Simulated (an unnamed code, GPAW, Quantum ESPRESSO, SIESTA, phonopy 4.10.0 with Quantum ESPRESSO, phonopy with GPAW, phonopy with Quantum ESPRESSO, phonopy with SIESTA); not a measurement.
# SnTe2 (Fm-3m): zone-centre modes from displaced atoms

Aim: the zone-centre modes of SnTe2 (Fm-3m) from the forces on displaced atoms, in more than one program.

Main program and level: Quantum ESPRESSO 7.5; DFT LDA, plane waves, GBRV ultrasoft pseudopotentials (first level).

The structure was built from a prototype and need not be the compound's stable phase.

### Step 1. Set-up

Symmetry: Fm-3m, No. 225, cubic system. Conventional cell: a = 6.898 Å, b = 6.898 Å, c = 6.898 Å, α = 90.00°, β = 90.00°, γ = 90.00°. Nearest to Sn lie 8 Te at 2.99 Å. Nearest to Te lie 4 Sn at 2.99 Å. Farther neighbours and most contacts between anions are not listed.

Structure file:

```cif
data_structure
_symmetry_space_group_name_H-M 'P 1'
_symmetry_Int_Tables_number 1
_cell_length_a 4.8777
_cell_length_b 4.8777
_cell_length_c 4.8777
_cell_angle_alpha 60.000
_cell_angle_beta 60.000
_cell_angle_gamma 60.000
_cell_volume 82.06
loop_
_atom_site_label
_atom_site_type_symbol
_atom_site_fract_x
_atom_site_fract_y
_atom_site_fract_z
_atom_site_occupancy
Sn1 Sn 0.00000 0.00000 0.00000 1
Te2 Te 0.25000 0.25000 0.25000 1
Te3 Te 0.75000 0.75000 0.75000 1
```

### Step 2. A probe with smearing

A cheap run with smearing and empty bands tells whether the crystal has a gap, which sets the smearing width and the k meshes later on.

This step: DFT LDA, scalar-relativistic, plane waves, PAW; PAW set soft_1 (unnamed code).

input.yaml reads:

```yaml
crystal:
  lattice:
    - [0.0, 3.44909, 3.44909]
    - [3.44909, 0.0, 3.44909]
    - [3.44909, 3.44909, 0.0]
  atoms:
    - { symbol: Sn, position: [0.0, 0.0, 0.0] }
    - { symbol: Te, position: [0.25, 0.25, 0.25] }
    - { symbol: Te, position: [0.75, 0.75, 0.75] }
kpoints:
  mp_grid: { grid: [4, 4, 4] }
hamiltonian:
  xc: lda
  pseudopotentials: { kind: paw, paw: { folder: soft_1 }, xc_functional: pbe }
scf:
  occupations: { method: gaussian, width: 0.1 }
output:
  forces: true
  stress: true
  eigenvalues: true
```

The run is started by

```
> dft run input.yaml --threads 4 --pin off --max-ram 9216MiB --backend cpu --events-out ev --progress --plain --runs-dir out
```

Numbers of over 12 decimals in the logs are rounded to 6 here.

The log of the run:

```text
Engine: dft, aarch64-unknown-linux-gnu
Pseudopotentials: kind: paw
Pseudopotential: Sn, paw, valence charge 14, recommended cutoff 420 eV (normal), soft_1/Sn.paw
Pseudopotential: Te, paw, valence charge 16, recommended cutoff 420 eV (normal), soft_1/Te.paw
Functional definition: SPW92
  exchange = slater_x
  correlation = pw_c
Crystal: 3 atoms, lattice volume = 82.062 Å³
Basis set: ecut = 420 eV, 1639 PW (Γ)
Bands: 28, of which v1, the nominal top of the filled ones, is band 23 counted from 1 (22 counted from 0)
Symmetry: 48 space group operations
Space group: Fm-3m (ITA 225), of the structure as read, at distance tolerance 4.3e-5 Å
k-points: 8 of 64
Non-local potential: Sn, projectors of the file, l = 0: 2, l = 1: 2, l = 2: 2, l = 3: 1
Non-local potential: Te, projectors of the file, l = 0: 2, l = 1: 2, l = 2: 2, l = 3: 1
[...]
E_smearing   = -0.030662  (= −TS)
  E_closure    = 0.000000  (closes the sum)
  Σ components = -19533.320141   (vs F -19533.320141, Δ=0.00e0)
--- Forces (eV/Å), atoms counted from 1 ---
  atom   1  Sn    -0.00000000     0.00000000     0.00000000
  atom   2  Te    -0.00000000     0.00000000     0.00000000
  atom   3  Te    -0.00000000     0.00000000     0.00000000
  max |Σ_I F_I| component: 3.70e-17 eV/Å
--- Stress (GPa, compression-positive) ---
        9.649372       0.000000       0.000000
        0.000000       9.649372      -0.000000
       -0.000000       0.000000       9.649372
  P = ⅓ Tr σ = 9.6494 GPa (96.494 kbar)
--- Band table (eV; the first three rows and the last of 8) ---
  k-point 0: bands = [... 19 lower, 7.7418, 7.7418, 9.2005, 9.2005, 9.2005, 12.5090, 12.5090, 12.5090, ... 1 higher]
  k-point 1: bands = [... 19 lower, 7.4359, 7.9644, 9.0257, 9.0257, 11.5158, 13.0464, 13.0464, 13.7182, ... 1 higher]
  k-point 2: bands = [... 19 lower, 7.2674, 8.1643, 8.6438, 8.6438, 12.4692, 14.6045, 14.6046, 16.0943, ... 1 higher]
  k-point 7: bands = [... 19 lower, 8.0132, 8.0132, 10.3437, 12.1873, 12.2886, 13.1066, 15.4588, 15.4588, ... 1 higher]
[key lines of the parts left out:]
SCF converged after 8 iterations
Free energy (F): -19533.320141 eV
Fermi energy:    11.161663 eV
```

Elapsed: 2 s, on 4 threads of Arm Neoverse N1, shared host; peak memory 0.38 GiB.

Numbers from this step:

- pressure: 9.649 GPa
- volume per atom: 27.35 Å³
- gap on the k-mesh: 0 eV

No gap opens on this mesh, so smearing is kept; the start stands at 9.6 GPa.

### Step 3. Relaxing the cell, Quantum ESPRESSO LDA

A level has its own equilibrium cell, which is sought here; levels that aren't relaxed below take the first one's cell. Plane waves with GBRV ultrasoft potentials: the basis doesn't move with the atoms and converges with the cutoff.

This step: DFT LDA, plane waves, GBRV ultrasoft pseudopotentials (Quantum ESPRESSO 7.5).

relax.py reads:

```python
import os
import numpy as np
from ase.io import read, write
from ase.calculators.espresso import Espresso, EspressoProfile
from ase.constraints import FixSymmetry
from ase.optimize import BFGS
from ase.filters import FrechetCellFilter

def calculator(label):
    return Espresso(profile=EspressoProfile(command='mpirun -n 4 pw.x -nk 4', pseudo_dir=os.path.abspath('pseudo')), directory=label,
                    pseudopotentials={'Sn': 'Sn.upf', 'Te': 'Te.upf'}, kpts=(10, 10, 10),
                    input_data=dict(ecutwfc=54.0, ecutrho=324.0, occupations='smearing', smearing='fd', degauss=0.00735, conv_thr=1e-10,
                                    mixing_beta=0.7, electron_maxstep=200, tprnfor=True, tstress=True, disk_io='none'))

atoms = read('POSCAR')
atoms.set_constraint(FixSymmetry(atoms, symprec=1e-3))
atoms.calc = calculator('relax')
opt = BFGS(FrechetCellFilter(atoms), trajectory='relax.traj')
if not opt.run(fmax=0.002, steps=80):
    raise RuntimeError('relaxation not converged')
print('cell', atoms.cell.cellpar().round(4), 'volume per atom', round(atoms.get_volume() / len(atoms), 4))
```

POSCAR reads:

```
Sn Te
 1.0000000000000000
     0.0000000000000000    3.4490900000000000    3.4490900000000000
     3.4490900000000000    0.0000000000000000    3.4490900000000000
     3.4490900000000000    3.4490900000000000    0.0000000000000000
 Sn  Te 
   1   2
Direct
  0.0000000000000000  0.0000000000000000 -0.0000000000000000
  0.2500000000000000  0.2500000000000000  0.2500000000000000
  0.7500000000000002  0.7500000000000002  0.7499999999999998
```

The run is started by

```
> python relax.py
```

The log of the run:

```text
[clock times left out]
Step          Energy          fmax
BFGS:    0    -2883.479188        1.567073
BFGS:    1    -2883.580330        1.273693
BFGS:    2    -2883.810837        0.178268
BFGS:    3    -2883.819585        0.023926
BFGS:    4    -2883.820351        0.001153
cell [ 5.1071  5.1071  5.1071 60.     60.     60.    ] volume per atom 31.397
```

Relaxation path:

```csv
step,energy less that of the first step (eV),volume (Å³)
1,0.0000,82.06
2,-0.1011,83.92
3,-0.3316,92.49
4,-0.3404,93.96
5,-0.3412,94.19
```

| conventional cell, symmetrised | before | after | change |
| --- | --- | --- | --- |
| a (Å) | 6.898 | 7.223 | +4.7 % |
| b (Å) | 6.898 | 7.223 | +4.7 % |
| c (Å) | 6.898 | 7.223 | +4.7 % |
| volume (Å³/atom) | 27.35 | 31.40 | +14.8 % |

The relaxed structure:

```
CELL_PARAMETERS angstrom
0.00000 3.61127 3.61127
3.61127 0.00000 3.61127
3.61127 3.61127 0.00000
ATOMIC_POSITIONS crystal
Sn 0.00000 0.00000 0.00000
Te 0.25000 0.25000 0.25000
Te 0.75000 0.75000 0.75000
```

Worked out from the results:

```
volume per atom : 31.40 Å³
```

The cutoff is raised for this step, since the stress converges more slowly than the forces and a low one would shrink the cell.

### Step 4. Forces on displaced atoms, Quantum ESPRESSO LDA (own cell)

At the zone centre all cells move alike, so single atoms of the unit cell are moved, by 0.01 Å along the few directions that symmetry leaves unlike.

forces.py reads:

```python
import os
import numpy as np
from ase.io import read, write
from ase.calculators.espresso import Espresso, EspressoProfile
from glob import glob

def calculator(label):
    return Espresso(profile=EspressoProfile(command='mpirun -n 4 pw.x -nk 4', pseudo_dir=os.path.abspath('pseudo')), directory=label,
                    pseudopotentials={'Sn': 'Sn.upf', 'Te': 'Te.upf'}, kpts=(10, 10, 10),
                    input_data=dict(ecutwfc=40.0, ecutrho=240.0, occupations='smearing', smearing='fd', degauss=0.00735, conv_thr=1e-10,
                                    mixing_beta=0.7, electron_maxstep=200, tprnfor=True, tstress=False, disk_io='none'))

forces = []
for name in sorted(glob('POSCAR-*')):
    atoms = read(name, format='vasp')
    atoms.calc = calculator(name.replace('POSCAR', 'disp'))
    forces.append(atoms.get_forces())
    print(name, 'energy', round(atoms.get_potential_energy(), 6), 'eV  largest force', round(float(abs(forces[-1]).max()), 5), 'eV/A', flush=True)
np.save('forces.npy', np.array(forces))
```

POSCAR reads:

```
Sn Te
 1.0000000000000000
     0.0000000000000000    3.6112687999999995    3.6112687999999999
     3.6112687999999999    0.0000000000000000    3.6112687999999999
     3.6112687999999999    3.6112687999999995    0.0000000000000000
 Sn  Te 
   1   2
Direct
  0.0000000000000000  0.0000000000000000  0.0000000000000000
  0.2500000000000000  0.2500000000000000  0.2500000000000000
  0.7500000000000002  0.7499999999999999  0.7500000000000001
```

displace.py reads:

```python
import phonopy
from phonopy.interface.calculator import read_crystal_structure, write_supercells_with_displacements

cell, info = read_crystal_structure('POSCAR', interface_mode='vasp')
ph = phonopy.Phonopy(cell, supercell_matrix=[1, 1, 1], primitive_matrix='P')
ph.generate_displacements(distance=0.01)
write_supercells_with_displacements('vasp', ph.supercell, ph.supercells_with_displacements)
ph.save('phonopy_disp.yaml')
print(len(ph.supercells_with_displacements), 'displaced supercells of', len(ph.supercell), 'atoms')
```

The run is started by

```
> python displace.py
> python forces.py
```

The log of the run:

```text
POSCAR-001 energy -2883.69525 eV  largest force 0.0169 eV/A
POSCAR-002 energy -2883.695304 eV  largest force 0.01472 eV/A
```

The largest force components lie between 0.015 and 0.017 eV/Å. The forces are taken at 40 Ry, well under the cutoff of the relaxation, so they carry a larger basis error.

### Step 5. From forces to phonons, Quantum ESPRESSO LDA (own cell)

Forces over shifts give the constants, symmetry fills in the rest, and the drift of the forces is removed so that the acoustic modes vanish at Γ.

phonons.py reads:

```python
import numpy as np
import phonopy

ph = phonopy.load('phonopy_disp.yaml', produce_fc=False, is_nac=False)
f = np.load('forces.npy')
ph.forces = f - f.mean(axis=1, keepdims=True)
ph.produce_force_constants()
ph.symmetrize_force_constants()
ph.run_qpoints([[0, 0, 0]])
print('THz', np.round(ph.qpoints.frequencies[0], 3))
ph.set_irreps([0, 0, 0], degeneracy_tolerance=0.05)
ph.show_irreps()
```

The run is started by

```
> python phonons.py
```

The log of the run:

```text
THz [0.    0.    0.    2.386 2.386 2.386 2.683 2.683 2.683]

-------------------------------
  Irreducible representations
-------------------------------
q-point: [0. 0. 0.]
Point group: m-3m
Point group at q-point: m-3m

Original rotation matrices:

     1         2         3         4         5         6
 --------  --------  --------  --------  --------  --------
  1  0  0  -1  0  0   1  1  1  -1 -1 -1   0  1  0   0 -1  0
  0  1  0   0 -1  0   0  0 -1   0  0  1   1  0  0  -1  0  0
  0  0  1   0  0 -1  -1  0  0   1  0  0  -1 -1 -1   1  1  1

     7         8         9        10        11        12
 --------  --------  --------  --------  --------  --------
  0  0 -1   0  0  1  -1 -1 -1   1  1  1   0 -1  0   0  1  0
  1  1  1  -1 -1 -1   0  0  1   0  0 -1  -1  0  0   1  0  0
  0 -1  0   0  1  0   0  1  0   0 -1  0   0  0 -1   0  0  1

    13        14        15        16        17        18
 --------  --------  --------  --------  --------  --------
  0  0  1   0  0 -1  -1  0  0   1  0  0   0  0  1   0  0 -1
 -1 -1 -1   1  1  1   0 -1  0   0  1  0   1  0  0  -1  0  0
  1  0  0  -1  0  0   1  1  1  -1 -1 -1   0  1  0   0 -1  0

    19        20        21        22        23        24
 --------  --------  --------  --------  --------  --------
 -1  0  0   1  0  0  -1 -1 -1   1  1  1   0 -1  0   0  1  0
  1  1  1  -1 -1 -1   0  1  0   0 -1  0   0  0 -1   0  0  1
  0  0 -1   0  0  1   1  0  0  -1  0  0   1  1  1  -1 -1 -1

    25        26        27        28        29        30
 --------  --------  --------  --------  --------  --------
  0  1  0   0 -1  0   0  0 -1   0  0  1   1  0  0  -1  0  0
 -1 -1 -1   1  1  1   0 -1  0   0  1  0   0  0  1   0  0 -1
  0  0  1   0  0 -1  -1  0  0   1  0  0  -1 -1 -1   1  1  1

    31        32        33        34        35        36
 --------  --------  --------  --------  --------  --------
  1  1  1  -1 -1 -1   0  1  0   0 -1  0   0  0 -1   0  0  1
[...]
37        38        39        40        41        42
 --------  --------  --------  --------  --------  --------
[...]
43        44        45        46        47        48
 --------  --------  --------  --------  --------  --------
[...]
Transformation matrix:

 0.000  0.500  0.500
 0.500  0.000  0.500
 0.500  0.500  0.000

Rotation matrices after transformation matrix:

     E         i        C4        S4       C4^2       sgh
 --------  --------  --------  --------  --------  --------
[...]
C4        S4       C4^2       sgh       C2        sgd
 --------  --------  --------  --------  --------  --------
[...]
C4^2       sgh       C2        sgd       C3        S6
 --------  --------  --------  --------  --------  --------
[...]
C2        sgd       C3        S6        C4        S4
 --------  --------  --------  --------  --------  --------
[...]
C3        S6        C2        sgd       C3        S6
 --------  --------  --------  --------  --------  --------
[...]
C4        S4        C3        S6        C4        S4
 --------  --------  --------  --------  --------  --------
[...]
0  1  0   0 -1  0   0  0  1   0  0 -1   0  0  1   0  0 -1
  1  0  0  -1  0  0   1  0  0  -1  0  0   0 -1  0   0  1  0

    C3        S6        C2        sgd       C3        S6
 --------  --------  --------  --------  --------  --------
  0 -1  0   0  1  0  -1  0  0   1  0  0   0 -1  0   0  1  0
  0  0  1   0  0 -1   0  0  1   0  0 -1   0  0 -1   0  0  1
 -1  0  0   1  0  0   0  1  0   0 -1  0   1  0  0  -1  0  0

    C2        sgd       C3        S6        C4        S4
 --------  --------  --------  --------  --------  --------
 -1  0  0   1  0  0   0  1  0   0 -1  0   1  0  0  -1  0  0
  0  0 -1   0  0  1   0  0 -1   0  0  1   0  0 -1   0  0  1
  0 -1  0   0  1  0  -1  0  0   1  0  0   0  1  0   0 -1  0

Character table:

  1 (  -0.000): T1u
    ( 3,   0.0) ( 3, 180.0) ( 1,   0.0) ( 1, 180.0) ( 1, 180.0) ( 1,   0.0)
    ( 1,   0.0) ( 1, 180.0) ( 1, 180.0) ( 1,   0.0) ( 1, 180.0) ( 1,   0.0)
    ( 1, 180.0) ( 1,   0.0) ( 1, 180.0) ( 1,   0.0) ( 0,   0.0) ( 0,   0.0)
    ( 1, 180.0) ( 1,   0.0) ( 0,   0.0) ( 0,   0.0) ( 1,   0.0) ( 1, 180.0)
    ( 0,   0.0) ( 0,   0.0) ( 1, 180.0) ( 1,   0.0) ( 0,   0.0) ( 0,   0.0)
    ( 1,   0.0) ( 1, 180.0) ( 0,   0.0) ( 0,   0.0) ( 1,   0.0) ( 1, 180.0)
    ( 0,   0.0) ( 0,   0.0) ( 1, 180.0) ( 1,   0.0) ( 0,   0.0) ( 0,   0.0)
    ( 1, 180.0) ( 1,   0.0) ( 0,   0.0) ( 0,   0.0) ( 1,   0.0) ( 1, 180.0)

  4 (   2.386): T2g
    ( 3,   0.0) ( 3,   0.0) ( 1, 180.0) ( 1, 180.0) ( 1, 180.0) ( 1, 180.0)
    ( 1, 180.0) ( 1, 180.0) ( 1, 180.0) ( 1, 180.0) ( 1,   0.0) ( 1,   0.0)
    ( 1, 180.0) ( 1, 180.0) ( 1,   0.0) ( 1,   0.0) ( 0,   0.0) ( 0,   0.0)
    ( 1,   0.0) ( 1,   0.0) ( 0,   0.0) ( 0,   0.0) ( 1, 180.0) ( 1, 180.0)
    ( 0,   0.0) ( 0,   0.0) ( 1,   0.0) ( 1,   0.0) ( 0,   0.0) ( 0,   0.0)
    ( 1, 180.0) ( 1, 180.0) ( 0,   0.0) ( 0,   0.0) ( 1, 180.0) ( 1, 180.0)
    ( 0,   0.0) ( 0,   0.0) ( 1,   0.0) ( 1,   0.0) ( 0,   0.0) ( 0,   0.0)
    ( 1,   0.0) ( 1,   0.0) ( 0,   0.0) ( 0,   0.0) ( 1, 180.0) ( 1, 180.0)

  7 (   2.683): T1u
    ( 3,   0.0) ( 3, 180.0) ( 1,   0.0) ( 1, 180.0) ( 1, 180.0) ( 1,   0.0)
    ( 1,   0.0) ( 1, 180.0) ( 1, 180.0) ( 1,   0.0) ( 1, 180.0) ( 1,   0.0)
    ( 1, 180.0) ( 1,   0.0) ( 1, 180.0) ( 1,   0.0) ( 0,   0.0) ( 0,   0.0)
    ( 1, 180.0) ( 1,   0.0) ( 0,   0.0) ( 0,   0.0) ( 1,   0.0) ( 1, 180.0)
    ( 0,   0.0) ( 0,   0.0) ( 1, 180.0) ( 1,   0.0) ( 0,   0.0) ( 0,   0.0)
    ( 1,   0.0) ( 1, 180.0) ( 0,   0.0) ( 0,   0.0) ( 1,   0.0) ( 1, 180.0)
    ( 0,   0.0) ( 0,   0.0) ( 1, 180.0) ( 1,   0.0) ( 0,   0.0) ( 0,   0.0)
    ( 1, 180.0) ( 1,   0.0) ( 0,   0.0) ( 0,   0.0) ( 1,   0.0) ( 1, 180.0)
```

Worked out from the results:

* highest optical zone-centre mode (no LO-TO term): 89.51 cm⁻¹
* lowest optical zone-centre mode: 79.6 cm⁻¹

No LO-TO term; unit eigenvectors of the mass-weighted matrix. The modes at Γ (shares of kinetic energy by element, %):

```
mode  frequency (cm⁻¹)  symmetry  Sn %  Te %
   1               0.0       T1u    32    68
   2               0.0       T1u    32    68
   3               0.0       T1u    32    68
   4              79.6       T2g     0   100
   5              79.6       T2g     0   100
   6              79.6       T2g     0   100
   7              89.5       T1u    68    32
   8              89.5       T1u    68    32
   9              89.5       T1u    68    32
```

Displacements in mode 5 (79.6 cm⁻¹), the largest set to 1:
```
Sn1  0.00  0.00  0.00
Te2  0.00 -0.13  1.00
Te3  0.00  0.13 -1.00
```

Displacements in mode 7 (89.5 cm⁻¹), the largest set to 1:
```
Sn1  0.00  0.11  1.00
Te2  0.00 -0.05 -0.47
Te3  0.00 -0.05 -0.47
```

The lowest optical mode at Γ lies at 80 cm⁻¹.

### Step 6. Forces on displaced atoms, GPAW LDA

Plane waves don't move with the atoms and converge with the cutoff; the PAW setups add fixed atomic parts.

This step: DFT LDA, scalar-relativistic, plane waves, GPAW PAW setups (GPAW 26.7.0).

forces.py reads:

```python
import os
import numpy as np
from ase.io import read, write
from gpaw import GPAW, PW, FermiDirac
from glob import glob
from ase.parallel import parprint, world

def calculator(label):
    return GPAW(mode=PW(500), xc='LDA', kpts={'size': (10, 10, 10), 'gamma': True}, occupations=FermiDirac(0.1),
                convergence={'forces': 1e-4, 'density': 1e-7}, maxiter=200, txt=label + '.txt')

forces = []
for name in sorted(glob('POSCAR-*')):
    atoms = read(name, format='vasp')
    atoms.calc = calculator(name.replace('POSCAR', 'disp'))
    forces.append(atoms.get_forces())
    parprint(name, 'energy', round(atoms.get_potential_energy(), 6), 'eV  largest force', round(float(abs(forces[-1]).max()), 5), 'eV/A', flush=True)
if world.rank == 0:
    np.save('forces.npy', np.array(forces))
```

POSCAR is that of step 4.

displace.py is that of step 4.

The run is started by

```
> python displace.py
> mpirun -n 4 gpaw python forces.py
```

The log of the run:

```text
POSCAR-001 energy -12.027212 eV  largest force 0.01555 eV/A
POSCAR-002 energy -12.027226 eV  largest force 0.01369 eV/A
```

Numbers from this step:

```
net force left over, by displaced cell : 0, 0 eV/Å
```

The largest force components lie between 0.014 and 0.016 eV/Å.

(Part 1 of 3 ends here.)

[Host names and launcher messages were left out of these logs when they were recorded.]

[Logs are printed without paths, hosts, clocks, repeated set-up lines and the standing remarks that a program may print on its own settings, such as how far it seeks lower states.]

[Hosts, paths, dates, database ids (printed as entryN), source tags and the programs' standing remarks are cut or masked in the printed files.]
